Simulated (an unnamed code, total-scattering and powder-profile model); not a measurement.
**Local structure from G(r)**

The sample is crystalline Na2GaF4. G(r) = 4πr[ρ(r) − ρ₀] is calculated in real space: each pair gives a Gaussian of variance (Ui + Uj)(1 − δ₂/r² + Qbroad²r²) and weight bi bj/⟨b⟩², damped by exp(−(Qdamp r)²/2) and cut at Qmax. Settings: X-ray weights (bi = Z), Uiso Ga 0.0133, Na 0.0145, F 0.0143 Å², Qmax 20 Å⁻¹, Qdamp 0.06 Å⁻¹, Qbroad 0.017 Å⁻¹, δ₂ 2 Å², r up to 20.0 Å.

```text
 0.90  -0.79   1.05  -0.88   1.20  -1.06   1.35  -1.12
 1.50  -1.33   1.65  -1.35   1.80  -1.12   1.95   1.58
 2.10   2.99   2.25  -0.05   2.40  -1.68   2.55  -1.21
 2.70  -0.02   2.85   0.88   3.00   0.22   3.15  -0.75
 3.30   0.53   3.45   1.17   3.60  -0.87   3.75  -2.13
 3.90  -1.61   4.05   0.10   4.20   0.65   4.35  -0.10
 4.50   1.26   4.65   3.28   4.80   2.94   4.95   1.20
 5.10  -1.24   5.25  -3.13   5.40  -3.78   5.55  -3.56
 5.70  -1.97   5.85   0.20   6.00   0.99   6.15   1.43
 6.30   1.64   6.45   1.76   6.60   3.09   6.75   2.67
 6.90  -0.18   7.05  -2.11   7.20  -1.91   7.35  -0.16
 7.50   2.32   7.65   1.92   7.80  -1.62   7.95  -4.14
 8.10  -4.12   8.25  -2.55   8.40  -0.07   8.55   2.55
 8.70   4.33   8.85   4.15   9.00   1.39   9.15  -0.29
 9.30   0.58   9.45   1.38   9.60   0.25   9.75  -2.41
 9.90  -3.88  10.05  -3.02  10.20  -0.61  10.35   1.92
10.50   3.29  10.65   2.45  10.80  -0.34  10.95  -2.12
11.10  -1.43  11.25  -0.85  11.40  -2.25  11.55  -3.66
11.70  -2.70  11.85   0.85  12.00   4.33  12.15   3.80
12.30   0.45  12.45  -0.46  12.60   0.82  12.75   0.26
12.90  -1.25  13.05  -0.35  13.20   2.29  13.35   3.42
13.50   1.61  13.65  -1.02  13.80  -1.83  13.95  -1.96
14.10  -3.18  14.25  -3.59  14.40  -0.97  14.55   2.04
14.70   1.97  14.85   1.01  15.00   2.54  15.15   3.09
15.30  -0.21  15.45  -2.85  15.60  -1.69  15.75   0.99
15.90   1.04  16.05  -0.55  16.20  -1.05  16.35  -1.66
16.50  -1.54  16.65   0.57  16.80   1.65  16.95   0.80
17.10   0.54  17.25  -0.18
```
(pairs of r in Å and G in Å⁻²)

**Question.** Assign the peaks at low r and give the coordination.

| maximum (Å) | G (Å⁻²) | heaviest pairs near it |
| --- | --- | --- |
| 2.07 | 3.2 | Ga–F 2.043 to 2.070 Å, 6 per Ga on average; Na–F 2.183 Å, 1 per Na on average |
| 2.87 | 0.9 | Na–F 2.944 Å, 4 per Na on average; F–F 2.908 to 2.928 Å, 6 per F on average |
| 3.41 | 1.3 | Ga–Na 3.403 Å, 8 per Ga on average |
| 4.16 | 0.7 | Ga–Ga 4.140 Å, 4 per Ga on average; Ga–Na 4.225 Å, 2 per Ga on average; F–F 4.140 Å, 4 per F on average |

Weights bi bj/⟨b⟩² an atom pair: Ga–Ga 5.94, Ga–Na 2.11, Ga–F 1.73, Na–Na 0.75, Na–F 0.61, F–F 0.50.

Further pairs under 3.3 Å, not among the heaviest above: Na–F 2.702 Å, 4 per Na.

Some elements scatter nearly alike (Na and F), so their split among the neighbours comes from the model, not from G(r).

Below the shortest distance G follows −4πρ₀r with ρ₀ = 0.0685 Å⁻³, a slope of -0.861 Å⁻³. The cut at Qmax adds ripples of period 2π/Qmax = 0.31 Å.

The structure:

Space group I4/mmm (no. 139), a = 4.1402 Å, c = 11.9223 Å.

```csv
site,atom,x,y,z
2a,Ga,0,0,0
4e,Na,1/2,1/2,0.1456
4c,F,1/2,0,0
4e,F,1/2,1/2,0.3287
```

The structure is made up (other elements in a known structure type) and was relaxed with DFT (PBEsol) in that symmetry; it need not be stable.

Measured cost: 42 s on 4 threads of Intel Xeon Platinum 8488C (Sapphire Rapids), shared host (unnamed code, cell relaxation, PBEsol, Na2GaF4, 7 atoms, k-mesh 10×10×10, cutoff 420 eV).

[Logs are printed without paths, hosts, clocks, repeated set-up lines and the standing remarks that a program may print on its own settings, such as how far it seeks lower states.]

[A formula made up here can match a known compound.]
